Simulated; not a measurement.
## Dielectric response of KZnF3 (001), KF faces films

Aim: the electronic and static ε of perovskite KZnF3 (001), KF faces from films of several thicknesses in a field.

Calculated with an electronic-structure code; plane-wave DFT, PBE, built-in PAW, in the first sound run; inputs show where later runs differ.

**1. Set-up**

The cell holds 12 atoms: 3 K, 7 F and 2 Zn. Cell: a = 4.050 Å, b = 4.050 Å, c = 26.100 Å, α = 90.0°, β = 90.0°, γ = 90.0°. It derives from KZnF3 (perovskite KZnF3). Vacuum lies along c.

**2. Relaxation, 12 atoms, units 2**

The structure is relaxed first, because levels and dipoles at a surface follow the positions of the outer atoms.

input.yaml reads:

```yaml
crystal:
  lattice:
    - [4.05, 0.0, 0.0]
    - [0.0, 4.05, 0.0]
    - [0.0, 0.0, 26.1]
  atoms:
    - { symbol: K, position: [0.0, 0.0, 0.3448275862] }
    - { symbol: F, position: [0.5, 0.5, 0.3448275862] }
    - { symbol: Zn, position: [0.5, 0.5, 0.4224137931] }
    - { symbol: F, position: [0.0, 0.5, 0.4224137931] }
    - { symbol: F, position: [0.5, 0.0, 0.4224137931] }
    - { symbol: K, position: [0.0, 0.0, 0.5] }
    - { symbol: F, position: [0.5, 0.5, 0.5] }
    - { symbol: Zn, position: [0.5, 0.5, 0.5775862069] }
    - { symbol: F, position: [0.0, 0.5, 0.5775862069] }
    - { symbol: F, position: [0.5, 0.0, 0.5775862069] }
    - { symbol: K, position: [0.0, 0.0, 0.6551724138] }
    - { symbol: F, position: [0.5, 0.5, 0.6551724138] }
kpoints:
  mp_grid: { grid: [6, 6, 1] }
hamiltonian:
  xc: pbe
scf:
  occupations: { method: fixed }
  convergence: { dr2_threshold: 1.0e-09 }
efield:
  axis: 3
  dipole_correction: true
  ramp_position: 0.97
  ramp_width: 0.06
relax:
  f_tol: 0.003
  max_steps: 100
output:
  eigenvalues: true
  write_potential: true
  write_density: true
  volumetric_format: npy
```

Run with:

```console
> dft run input.yaml --threads 4 --pin off --max-ram 12288MiB --backend cpu --events-out ev --progress --plain --runs-dir out
```

Numbers of over 12 decimals in the logs are rounded to 6 here.

The program printed:

```text
Engine: dft, aarch64-unknown-linux-gnu
Pseudopotentials: kind: paw
Pseudopotential: K, paw, valence charge 9, recommended cutoff 420 eV (normal), K.paw
Pseudopotential: F, paw, valence charge 7, recommended cutoff 420 eV (normal), F.paw
Pseudopotential: Zn, paw, valence charge 12, recommended cutoff 420 eV (normal), Zn.paw
Functional definition: PBE
  parameter kappa = 0.804
  parameter beta = 0.066725
  exchange = pbe_x(kappa = kappa, mu = beta*pi^2/3)
  correlation = pbe_c(beta = beta)
Crystal: 12 atoms, lattice volume = 428.105 Å³
Basis set: ecut = 420 eV, 8407 PW (Γ), exchange–correlation on 60×60×360 points (8 copies of the dense FFT grid, shifted against one another)
Bands: 62, of which v1, the nominal top of the filled ones, is band 50 counted from 1 (49 counted from 0)
Symmetry: 8 space group operations
k-points: 10 of 36
Non-local potential: K, projectors of the file, l = 0: 3, l = 1: 2, l = 2: 2
Non-local potential: F, projectors of the file, l = 0: 2, l = 1: 2, l = 2: 1
Non-local potential: Zn, projectors of the file, l = 0: 2, l = 1: 2, l = 2: 3, l = 3: 1
PAW form: soft (Blöchl's): semilocal exchange-correlation on the pseudo side does not see the compensation charge
PAW one-centre angular grid: K, 110 points (default); XC on 64 Gauss nodes
PAW one-centre angular grid: F, 110 points (default); XC on 64 Gauss nodes
PAW one-centre angular grid: Zn, 590 points (default); XC on 64 Gauss nodes
Initial density: superposition of atomic densities (neutral atoms: chi_scale 0, normalization atom), corrected by the library's trained network
Initial wavefunctions: pseudopotential atomic-orbital guess
Functional: x = pbe(κ = 0.804, μ = 0.219515), c = pbe(β = 0.066725)
SCF iter   1: F=—  HF=-16921.029425 eV  |F-HF|=—  |Δ(HF+E_count)|=         —  Δρ=7.16e-4  dr2=2.43e-3  ethr=1.77e-3  p=-0.000 e·Å  D=-7.94e-14 V/Å  ΔV_dip=0.00 eV  dr2_dipole=6.79e-10  V_vac-E_F(+/−)=4.53/4.53 eV  ⟨swp⟩=5.0  Hψ=2158  notcnv=0  defer=82
efield: sawtooth ramp at fractional position 0.9700 (set: `efield.ramp_position`, or a place that a band, a saddle search or an elastic batch's reference lends), width 0.0600; the density the first Hamiltonian is built on has a dipole p = -0.000 e·Å; the dipole correction subtracts the counter field D = -7.94e-14 V/Å, which shifts the + side's vacuum level by +0.00 eV against the − side's; the planar-averaged density in the ramp window peaks in size at 6.1e-6 e/Å³
preconditioner: auto → Resta (q_TF=auto, 2.141 Å⁻¹)  ε∞=2.4  [insulator: Δε(μ)=3.624 eV  Ē_g=15.415 eV  n_scr=68 (ndim 8)  ℏωp=17.9 eV  f_vac=0.594  ε∞_Penn≈2.4  vacuum switching on, ρ_ref=1.7e-2 e/Å³]
SCF iter   2: F=—  HF=-16921.030792 eV  |F-HF|=—  |Δ(HF+E_count)|=   1.37e-3  Δρ=3.09e-4  dr2=4.18e-4  ethr=2.43e-6  p=-0.000 e·Å  D=-5.90e-6 V/Å  ΔV_dip=0.00 eV  dr2_dipole=1.97e-10  V_vac-E_F(+/−)=4.58/4.58 eV  ⟨swp⟩=3.0  Hψ=1337  notcnv=0  defer=100
density mixer auto → msr1: gapped (density of states about μ 0.00 of a free-electron gas's, 68 screened modes)
SCF iter   3: F=—  HF=-16921.031166 eV  |F-HF|=—  |Δ(HF+E_count)|=   3.75e-4  Δρ=1.34e-4  dr2=5.64e-5  ethr=4.18e-7  p=0.000 e·Å  D=1.24e-6 V/Å  ΔV_dip=-0.00 eV  dr2_dipole=7.09e-12  V_vac-E_F(+/−)=4.61/4.61 eV  ⟨swp⟩=3.1  Hψ=1004  notcnv=0  defer=100
SCF iter   4: F=—  HF=-16921.031187 eV  |F-HF|=—  |Δ(HF+E_count)|=   2.04e-5  Δρ=6.49e-5  dr2=1.19e-5  ethr=5.64e-8  p=0.000 e·Å  D=1.05e-6 V/Å  ΔV_dip=-0.00 eV  dr2_dipole=9.67e-12  V_vac-E_F(+/−)=4.61/4.61 eV  ⟨swp⟩=2.0  Hψ=1046  notcnv=0  defer=100
SCF iter   5: F=—  HF=-16921.031184 eV  |F-HF|=—  |Δ(HF+E_count)|=   2.74e-6  Δρ=1.24e-5  dr2=5.49e-7  ethr=1.19e-8  p=0.000 e·Å  D=2.52e-7 V/Å  ΔV_dip=-0.00 eV  dr2_dipole=3.55e-13  V_vac-E_F(+/−)=4.61/4.61 eV  ⟨swp⟩=2.1  Hψ=1006  notcnv=0  defer=100
SCF iter   6: F=—  HF=-16921.031416 eV  |F-HF|=—  |Δ(HF+E_count)|=   2.32e-4  Δρ=4.86e-6  dr2=6.72e-8  ethr=5.49e-10  p=0.000 e·Å  D=2.15e-7 V/Å  ΔV_dip=-0.00 eV  dr2_dipole=5.77e-13  V_vac-E_F(+/−)=4.61/4.61 eV  ⟨swp⟩=2.0  Hψ=966  notcnv=0  defer=96
SCF iter   7: F=—  HF=-16921.031416 eV  |F-HF|=—  |Δ(HF+E_count)|=   3.33e-9  Δρ=1.36e-6  dr2=5.56e-9  ethr=6.72e-11  p=-0.000 e·Å  D=-1.29e-8 V/Å  ΔV_dip=0.00 eV  dr2_dipole=7.25e-16  V_vac-E_F(+/−)=4.61/4.61 eV  ⟨swp⟩=2.0  Hψ=919  notcnv=0  defer=97
SCF iter   8: F=—  HF=-16921.031416 eV  |F-HF|=—  |Δ(HF+E_count)|=   1.98e-9  Δρ=6.06e-7  dr2=1.02e-9  ethr=1.00e-12  p=-0.000 e·Å  D=-2.30e-8 V/Å  ΔV_dip=0.00 eV  dr2_dipole=3.93e-15  V_vac-E_F(+/−)=4.61/4.61 eV  ⟨swp⟩=19.5  Hψ=4878  notcnv=0
iter 9 did not close the SCF: its close was put off until two iterations running show no level that it waits for move by more than its bar (scf_convergence_deferred on its scf_iter line)
SCF iter   9: F=-16921.031416 eV  HF=-16921.031416 eV  |F-HF|=8.00e-11  |Δ(HF+E_count)|=  4.00e-11  Δρ=2.75e-7  dr2=2.02e-10  ethr=1.00e-12  p=-0.000 e·Å  D=-2.36e-9 V/Å  ΔV_dip=0.00 eV  dr2_dipole=8.19e-17  V_vac-E_F(+/−)=4.61/4.61 eV  ⟨swp⟩=7.1  Hψ=3266  notcnv=0
SCF iter  10: F=-16921.031416 eV  HF=-16921.031416 eV  |F-HF|=1.09e-11  |Δ(HF+E_count)|=  3.64e-11  Δρ=6.55e-8  dr2=1.30e-11  ethr=1.00e-12  p=0.000 e·Å  D=2.03e-9 V/Å  ΔV_dip=-0.00 eV  dr2_dipole=3.34e-17  V_vac-E_F(+/−)=4.61/4.61 eV  ⟨swp⟩=6.0  Hψ=3157  notcnv=0
SCF 1 converged in 10 iterations: F = -16921.031416 eV  dr2 = 1.30e-11
  greatest PAW one-centre occupation: 0.994 electrons in one spin orbital (limit 2), on the Zn atom at site 2 (counted from 0), in its partial waves of l = 2
relax step   1: F+E_penalty+E_count = -16921.03141570 eV  Δ(F+E_penalty+E_count) = +0.000e0 eV  max|allowed force component| = 4.521e-1 eV/Å  Δτ_max = 0.0000 Å  (10 SCF iters, accepted)
Initial density: handed on by an earlier stage of this run
Initial wavefunctions: those handed on with the density
iter 1 solved again at ethr=1.16e-4 eV; its pass at ethr=3.10e-3 eV (dr2=1.16e-1 eV) is discarded
SCF iter   1: F=—  HF=-16921.071642 eV  |F-HF|=—  |Δ(HF+E_count)|=         —  Δρ=3.18e-3  dr2=1.16e-1  ethr=1.16e-4  p=0.000 e·Å  D=2.03e-9 V/Å  ΔV_dip=-0.00 eV  dr2_dipole=1.18e-14  V_vac-E_F(+/−)=4.76/4.76 eV  ⟨swp⟩=1.6  Hψ=2248  notcnv=0  defer=82
[...]
relax step   5: F+E_penalty+E_count = -16921.11243477 eV  Δ(F+E_penalty+E_count) = -2.253e-3 eV  max|allowed force component| = 3.725e-2 eV/Å  Δτ_max = 0.0261 Å  (9 SCF iters, accepted)
[...]
relax step   6: F+E_penalty+E_count = -16921.11266416 eV  Δ(F+E_penalty+E_count) = -2.294e-4 eV  max|allowed force component| = 4.238e-3 eV/Å  Δτ_max = 0.0053 Å  (8 SCF iters, accepted)
SCF iter   1: F=—  HF=-16921.112438 eV  |F-HF|=—  |Δ(HF+E_count)|=         —  Δρ=5.07e-5  dr2=4.75e-6  ethr=4.65e-8  p=0.000 e·Å  D=9.12e-9 V/Å  ΔV_dip=-0.00 eV  dr2_dipole=1.97e-16  V_vac-E_F(+/−)=5.30/5.30 eV  ⟨swp⟩=2.0  Hψ=1290  notcnv=0  defer=92
efield: sawtooth ramp at fractional position 0.9700 (set: `efield.ramp_position`, or a place that a band, a saddle search or an elastic batch's reference lends), width 0.0600; the density the first Hamiltonian is built on has a dipole p = 0.000 e·Å; the dipole correction subtracts the counter field D = 9.12e-9 V/Å, which shifts the + side's vacuum level by -0.00 eV against the − side's; the planar-averaged density in the ramp window peaks in size at 4.5e-6 e/Å³
preconditioner: auto → Resta (q_TF=auto, 2.141 Å⁻¹)  ε∞=2.3  [insulator: Δε(μ)=3.984 eV  Ē_g=15.798 eV  n_scr=68 (ndim 8)  ℏωp=17.9 eV  f_vac=0.590  ε∞_Penn≈2.3  vacuum switching on, ρ_ref=1.8e-2 e/Å³]
SCF iter   2: F=—  HF=-16921.112667 eV  |F-HF|=—  |Δ(HF+E_count)|=   2.30e-4  Δρ=2.54e-5  dr2=1.13e-6  ethr=4.75e-9  p=0.000 e·Å  D=4.52e-9 V/Å  ΔV_dip=-0.00 eV  dr2_dipole=3.01e-14  V_vac-E_F(+/−)=5.30/5.30 eV  ⟨swp⟩=2.0  Hψ=1004  notcnv=0  defer=42  κ⁻¹=1.0e0(r=1)
density mixer auto → broyden: gapped, where msr1 would fit the directions that read negative (density of states about μ 0.00 of a free-electron gas's, 68 screened modes)
SCF iter   3: F=—  HF=-16921.112667 eV  |F-HF|=—  |Δ(HF+E_count)|=   7.68e-8  Δρ=8.27e-6  dr2=1.86e-7  ethr=1.13e-9  p=-0.000 e·Å  D=-4.74e-8 V/Å  ΔV_dip=0.00 eV  dr2_dipole=4.80e-14  V_vac-E_F(+/−)=5.30/5.30 eV  ⟨swp⟩=2.0  Hψ=1005  notcnv=0  defer=45  κ⁻¹=3.1e-1(r=2)
SCF iter   4: F=—  HF=-16921.112667 eV  |F-HF|=—  |Δ(HF+E_count)|=   7.07e-9  Δρ=2.51e-6  dr2=2.11e-8  ethr=1.86e-10  p=-0.000 e·Å  D=-8.15e-9 V/Å  ΔV_dip=0.00 eV  dr2_dipole=4.96e-16  V_vac-E_F(+/−)=5.30/5.30 eV  ⟨swp⟩=2.0  Hψ=865  notcnv=0  defer=53  κ⁻¹=1.0e-2(r=3)
iter 5 did not close the SCF: its close was put off until two iterations running show no level that it waits for move by more than its bar (scf_convergence_deferred on its scf_iter line)
SCF iter   5: F=-16921.112667 eV  HF=-16921.112667 eV  |F-HF|=4.95e-10  |Δ(HF+E_count)|=   1.66e-9  Δρ=4.64e-7  dr2=4.23e-10  ethr=1.00e-12  p=0.000 e·Å  D=5.01e-9 V/Å  ΔV_dip=-0.00 eV  dr2_dipole=1.23e-16  V_vac-E_F(+/−)=5.30/5.30 eV  ⟨swp⟩=8.9  Hψ=3977  notcnv=0  κ⁻¹=3.0e-4(r=4)
iter 6 did not close the SCF: its close was put off until two iterations running show no level that it waits for move by more than its bar (scf_convergence_deferred on its scf_iter line)
SCF iter   6: F=-16921.112667 eV  HF=-16921.112667 eV  |F-HF|=2.04e-10  |Δ(HF+E_count)|=  4.15e-10  Δρ=2.53e-7  dr2=1.14e-10  ethr=1.00e-12  p=0.000 e·Å  D=2.99e-9 V/Å  ΔV_dip=-0.00 eV  dr2_dipole=1.86e-17  V_vac-E_F(+/−)=5.30/5.30 eV  ⟨swp⟩=6.0  Hψ=3263  notcnv=0  κ⁻¹=5.8e-5(r=5)
SCF iter   7: F=-16921.112667 eV  HF=-16921.112667 eV  |F-HF|=5.09e-11  |Δ(HF+E_count)|=  2.40e-10  Δρ=3.43e-8  dr2=3.29e-12  ethr=1.00e-12  p=0.000 e·Å  D=1.21e-9 V/Å  ΔV_dip=-0.00 eV  dr2_dipole=7.24e-18  V_vac-E_F(+/−)=5.30/5.30 eV  ⟨swp⟩=6.0  Hψ=3185  notcnv=0
SCF 7 converged in 7 iterations: F = -16921.112667 eV  dr2 = 3.29e-12
relax step   7: F+E_penalty+E_count = -16921.11266737 eV  Δ(F+E_penalty+E_count) = -3.205e-6 eV  max|allowed force component| = 1.897e-4 eV/Å  Δτ_max = 0.0007 Å  (7 SCF iters, accepted)
WARN: The output density's exchange-correlation potential varies sharply where the density is thin. Do not read a vacuum level from v_tot or v_xc, or from such a field of the output density. On a cell that repeats whose density bears no net charge and no dipole along the vacuum's axis use v_es (v_loc + v_h of the components); under efield.dipole_correction with no amplitude use v_es + v_field, which holds any externa [...]
SCF converged after 7 iterations
Stability not checked: this state was not tested for a lower state beside it, because the mixer in use, unlike msr1, does not test its closes by its own steps (another_mixer; see scf.mixing.algorithm and scf.lower_state_search)
Free energy (F): -16921.112667 eV
Harris-Foulkes:  -16921.112667 eV  (|F-HF|=5.09e-11)
Internal energy: -16921.112667 eV  (E = F + TS)
E sigma→0 (E₀):  -16921.112667 eV
Fermi energy:    -1.659808 eV
Dipole field:    D = 0.000000 V/Å  (p = 0.000000 e·Å, saw-weighted, corrected)
Work function:   Φ+ = 5.2998 eV   Φ− = 5.2999 eV
Levels:          The Fermi level and band energies are counted from a zero that moves with the ramp; work functions are not
--- Per-component energies (eV) ---
  E_band       = -982.021836
  E_kinetic    = 2471.643632
  E_local      = -104461.299980  (includes V_loc(G=0)·N_el)
  E_nonlocal   = 1800.620295
  E_hartree    = 50947.095670
  E_xc         = -1237.605802
  E_vxc        = -1313.652001  (∫ρ·V_xc dr)
  E_paw        = -7422.979672  (= ΣΔE_a)
  E_vpaw       = -1373.538770  (= ΣTr[D̂ρ^β])
  E_aug_tail   = 0.013728  (compensation charges beyond the density's cutoff)
  E_efield     = 0.000000  (sawtooth field / dipole correction)
  E_vefield    = 0.000000  (∫n·V_field dr)
  E_ewald      = 40981.399462
  E_smearing   = -0.000000  (= −TS)
  E_closure    = -0.000000  (closes the sum)
  Σ components = -16921.112667   (vs F -16921.112667, Δ=0.00e0)
--- Forces (eV/Å), atoms counted from 1 ---
  atom   1  K      0.00000000     0.00000000     0.00001897
  atom   2  F     -0.00000000    -0.00000000    -0.00002196
  atom   3  Zn    -0.00000000    -0.00000000    -0.00018964
  atom   4  F      0.00000000    -0.00000000    -0.00006507
  atom   5  F     -0.00000000    -0.00000000    -0.00006507
  atom   6  K     -0.00000000     0.00000000    -0.00000006
  atom   7  F      0.00000000    -0.00000000     0.00000007
  atom   8  Zn     0.00000000     0.00000000     0.00018968
  atom   9  F     -0.00000000    -0.00000000     0.00006507
  atom  10  F      0.00000000    -0.00000000     0.00006507
  atom  11  K     -0.00000000     0.00000000    -0.00001889
  atom  12  F      0.00000000    -0.00000000     0.00002192
  max |Σ_I F_I| component: 8.66e-8 eV/Å
--- Band table (eV; the first three rows and the last of 10) ---
  k-point 0: bands = [... 46 lower, -2.8851, -2.8851, -2.8768, -2.8768, 2.3248, 2.7608, 3.2766, 3.9290, ... 8 higher]
  k-point 1: bands = [... 46 lower, -2.9168, -2.9086, -2.8030, -2.6405, 2.7640, 3.0648, 3.5544, 4.1801, ... 8 higher]
  k-point 2: bands = [... 46 lower, -2.9713, -2.9709, -2.4754, -2.0569, 3.7882, 3.8841, 4.4114, 4.9228, ... 8 higher]
  k-point 9: bands = [... 46 lower, -2.5640, -1.8513, -1.6609, -1.6598, 6.4557, 6.4557, 6.4744, 6.5602, ... 8 higher]
--- Relaxed structure (7 steps of the walk, 7 accepted, 0 SCFs on fresh bases) ---
  F+E_penalty+E_count = -16921.11266737 eV   max|allowed force component| = 1.897e-4 eV/Å
  atoms:
    - { symbol: K, position: [4.377952897014848e-19, 0, 0.345177] }
    - { symbol: F, position: [0.5, 0.5, 0.340139] }
    - { symbol: Zn, position: [0.5, 0.5, 0.418903] }
    - { symbol: F, position: [-2.7264581221202597e-18, 0.5, 0.420236] }
    - { symbol: F, position: [0.5, 0, 0.420236] }
    - { symbol: K, position: [0, 0, 0.500000] }
    - { symbol: F, position: [0.5, 0.5, 0.500000] }
    - { symbol: Zn, position: [0.5, 0.5, 0.581097] }
    - { symbol: F, position: [2.726458169631232e-18, 0.5, 0.579764] }
    - { symbol: F, position: [0.5, 0, 0.579764] }
    - { symbol: K, position: [-4.377951700416633e-19, 0, 0.654823] }
    - { symbol: F, position: [0.5, 0.5, 0.659861] }
```

Elapsed: 67 s, on 4 threads of Arm Neoverse V1, shared host; peak memory 0.99 GiB; 4.4 min of CPU time.

Relaxation path:

```csv
step,energy less that of the first step (eV),largest force component (eV/Å)
1,0.0000,0.4521
2,-0.0035,0.4388
3,-0.0634,0.2299
4,-0.0788,0.0473
5,-0.0810,0.0372
6,-0.0812,0.0042
7,-0.0813,0.0002
```

The run keeps the 8 symmetry operations that it works with, so distortions that break them were not tested.

The atoms that moved most (Å):

```csv
atom,dx,dy,dz,length
F2,0.000,0.000,-0.122,0.122
F12,0.000,0.000,0.122,0.122
Zn3,0.000,0.000,-0.092,0.092
Zn8,0.000,0.000,0.092,0.092
F9,0.000,0.000,0.057,0.057
F10,0.000,0.000,0.057,0.057
F5,0.000,0.000,-0.057,0.057
F4,0.000,0.000,-0.057,0.057
```

This step gave:

* gap on the k-mesh: 3.985 eV
* dipole along the normal: 8.73e-9 e·Å
* ionisation energy, upper face: 5.300 eV
* electron affinity, upper face: 1.315 eV

Running mean over 4.05 Å of the planar mean; the ramp of the sawtooth is left out. Table of electron's electrostatic potential energy less the highest filled level by z:

z (Å), electron's electrostatic potential energy less the highest filled level (eV) and a bar from the least value:
```
        4       5.30 ##############################
        5       5.30 ##############################
        6       5.23 ##############################
        7       3.73 ######################
        8       2.44 ################
        9       0.52 #######
       10      -0.88 
       11      -0.77 #
       12      -0.77 #
       13      -0.30 ###
       14      -0.74 #
       15      -0.77 #
       16      -0.88 
       17       0.22 #####
       18       2.38 ################
       19       3.49 #####################
       20       5.20 ##############################
       21       5.30 ##############################
       22       5.30 ##############################
       23       5.30 ##############################
```

The relaxation took 7 steps and lowered the energy by 0.081 eV; the largest force on the free atoms ends at 1.9e-4 eV/Å.

The gap is 3.98 eV, with the valence edge 5.30 eV and the conduction edge 1.32 eV under the upper vacuum level.

**3. Atoms held, 12 atoms, units 2, field 0.1 V/Å**

A sawtooth potential applies the field, turning back in the middle of the vacuum. With the dipole correction the typed value is the field outside the slab. The induced dipole is small, so the SCF threshold is tight.

input.yaml reads:

```yaml
crystal:
  lattice:
    - [4.05, 0.0, 0.0]
    - [0.0, 4.05, 0.0]
    - [0.0, 0.0, 26.1]
  atoms:
    - { symbol: K, position: [0.0, 0.0, 0.3451772393] }
    - { symbol: F, position: [0.5, 0.5, 0.3401388086] }
    - { symbol: Zn, position: [0.5, 0.5, 0.418903283] }
    - { symbol: F, position: [0.0, 0.5, 0.4202362585] }
    - { symbol: F, position: [0.5, 0.0, 0.4202362585] }
    - { symbol: K, position: [0.0, 0.0, 0.5000000006] }
    - { symbol: F, position: [0.5, 0.5, 0.4999999997] }
    - { symbol: Zn, position: [0.5, 0.5, 0.5810967166] }
    - { symbol: F, position: [0.0, 0.5, 0.5797637416] }
    - { symbol: F, position: [0.5, 0.0, 0.5797637416] }
    - { symbol: K, position: [0.0, 0.0, 0.6548227608] }
    - { symbol: F, position: [0.5, 0.5, 0.6598611913] }
kpoints:
  mp_grid: { grid: [6, 6, 1] }
hamiltonian:
  xc: pbe
scf:
  occupations: { method: fixed }
  convergence: { dr2_threshold: 1.0e-10 }
efield:
  axis: 3
  dipole_correction: true
  ramp_position: 0.97
  ramp_width: 0.06
  amplitude: 0.1
output:
  write_potential: true
  write_density: true
  volumetric_format: npy
```

The program printed:

```text
[...]
Crystal: 12 atoms, lattice volume = 428.105 Å³
Basis set: ecut = 420 eV, 8407 PW (Γ)
Bands: 62, of which v1, the nominal top of the filled ones, is band 50 counted from 1 (49 counted from 0)
Symmetry: 8 space group operations
k-points: 10 of 36
[...]
SCF iter   1: F=—  HF=-16927.481895 eV  |F-HF|=—  |Δ(HF+E_count)|=         —  Δρ=6.77e-2  dr2=1.93e1  ethr=3.10e-3  p=0.103 e·Å  D=4.36e-2 V/Å  ΔV_dip=-1.14 eV  dr2_dipole=2.06e-3  V_vac-E_F(+/−)=9.94/8.70 eV  ⟨swp⟩=5.3  Hψ=2110  notcnv=0  defer=97
[...]
SCF iter  13: F=-16921.115275 eV  HF=-16921.115275 eV  |F-HF|=4.37e-11  |Δ(HF+E_count)|=  3.60e-10  Δρ=1.80e-7  dr2=7.47e-11  ethr=1.00e-12  p=0.056 e·Å  D=2.36e-2 V/Å  ΔV_dip=-0.62 eV  dr2_dipole=1.11e-14  V_vac-E_F(+/−)=6.06/4.29 eV  ⟨swp⟩=2.8  Hψ=1230  notcnv=0
SCF 1 converged in 13 iterations: F = -16921.115275 eV  dr2 = 7.47e-11
[...]
SCF converged after 13 iterations
[...]
Free energy (F): -16921.115275 eV
[...]
Internal energy: -16921.115275 eV  (E = F + TS)
E sigma→0 (E₀):  -16921.115275 eV
Fermi energy:    -1.572408 eV
Dipole field:    D = 0.023601 V/Å  (p = 0.055837 e·Å, saw-weighted, corrected)
Work function:   not extracted (applied field tilts the vacuum); planar V_es + V_field profile in the machine report
[...]
--- Band table (eV; the first three rows and the last of 10) ---
  k-point 0: bands = [... 46 lower, -3.0412, -2.9372, -2.7178, -2.7178, 2.2352, 2.7247, 3.2251, 3.6599, ... 8 higher]
  k-point 1: bands = [... 46 lower, -2.8658, -2.7873, -2.7498, -2.5833, 2.6206, 3.0802, 3.5164, 3.9116, ... 8 higher]
  k-point 2: bands = [... 46 lower, -2.8717, -2.8130, -2.4921, -2.0331, 3.5046, 4.0828, 4.3519, 4.6540, ... 8 higher]
  k-point 9: bands = [... 46 lower, -2.5755, -1.8351, -1.7484, -1.5724, 6.2653, 6.2653, 6.4146, 6.5201, ... 8 higher]
```

It took 11 s on 4 threads; peak memory 0.97 GiB.

Numbers from this step:

| Property | Result |
| --- | --- |
| gap on the k-mesh | 3.808 eV |
| dipole along the normal | 0.05584 e·Å |

The dipole is 0.0558 e·Å, and the gap on the mesh 3.808 eV.

[end of part 1 of 4]

[Logs are printed without paths, hosts, clocks, repeated set-up lines and the standing remarks that a program may print on its own settings, such as how far it seeks lower states.]

[Hosts, paths, dates, database ids (printed as entryN), source tags and the programs' standing remarks are cut or masked in the printed files.]

[Maps of the electrostatic potential energy from the program leave out the sawtooth potential of an applied field or a dipole correction, so their vacuum need not be flat; planar profiles and work functions include it.]
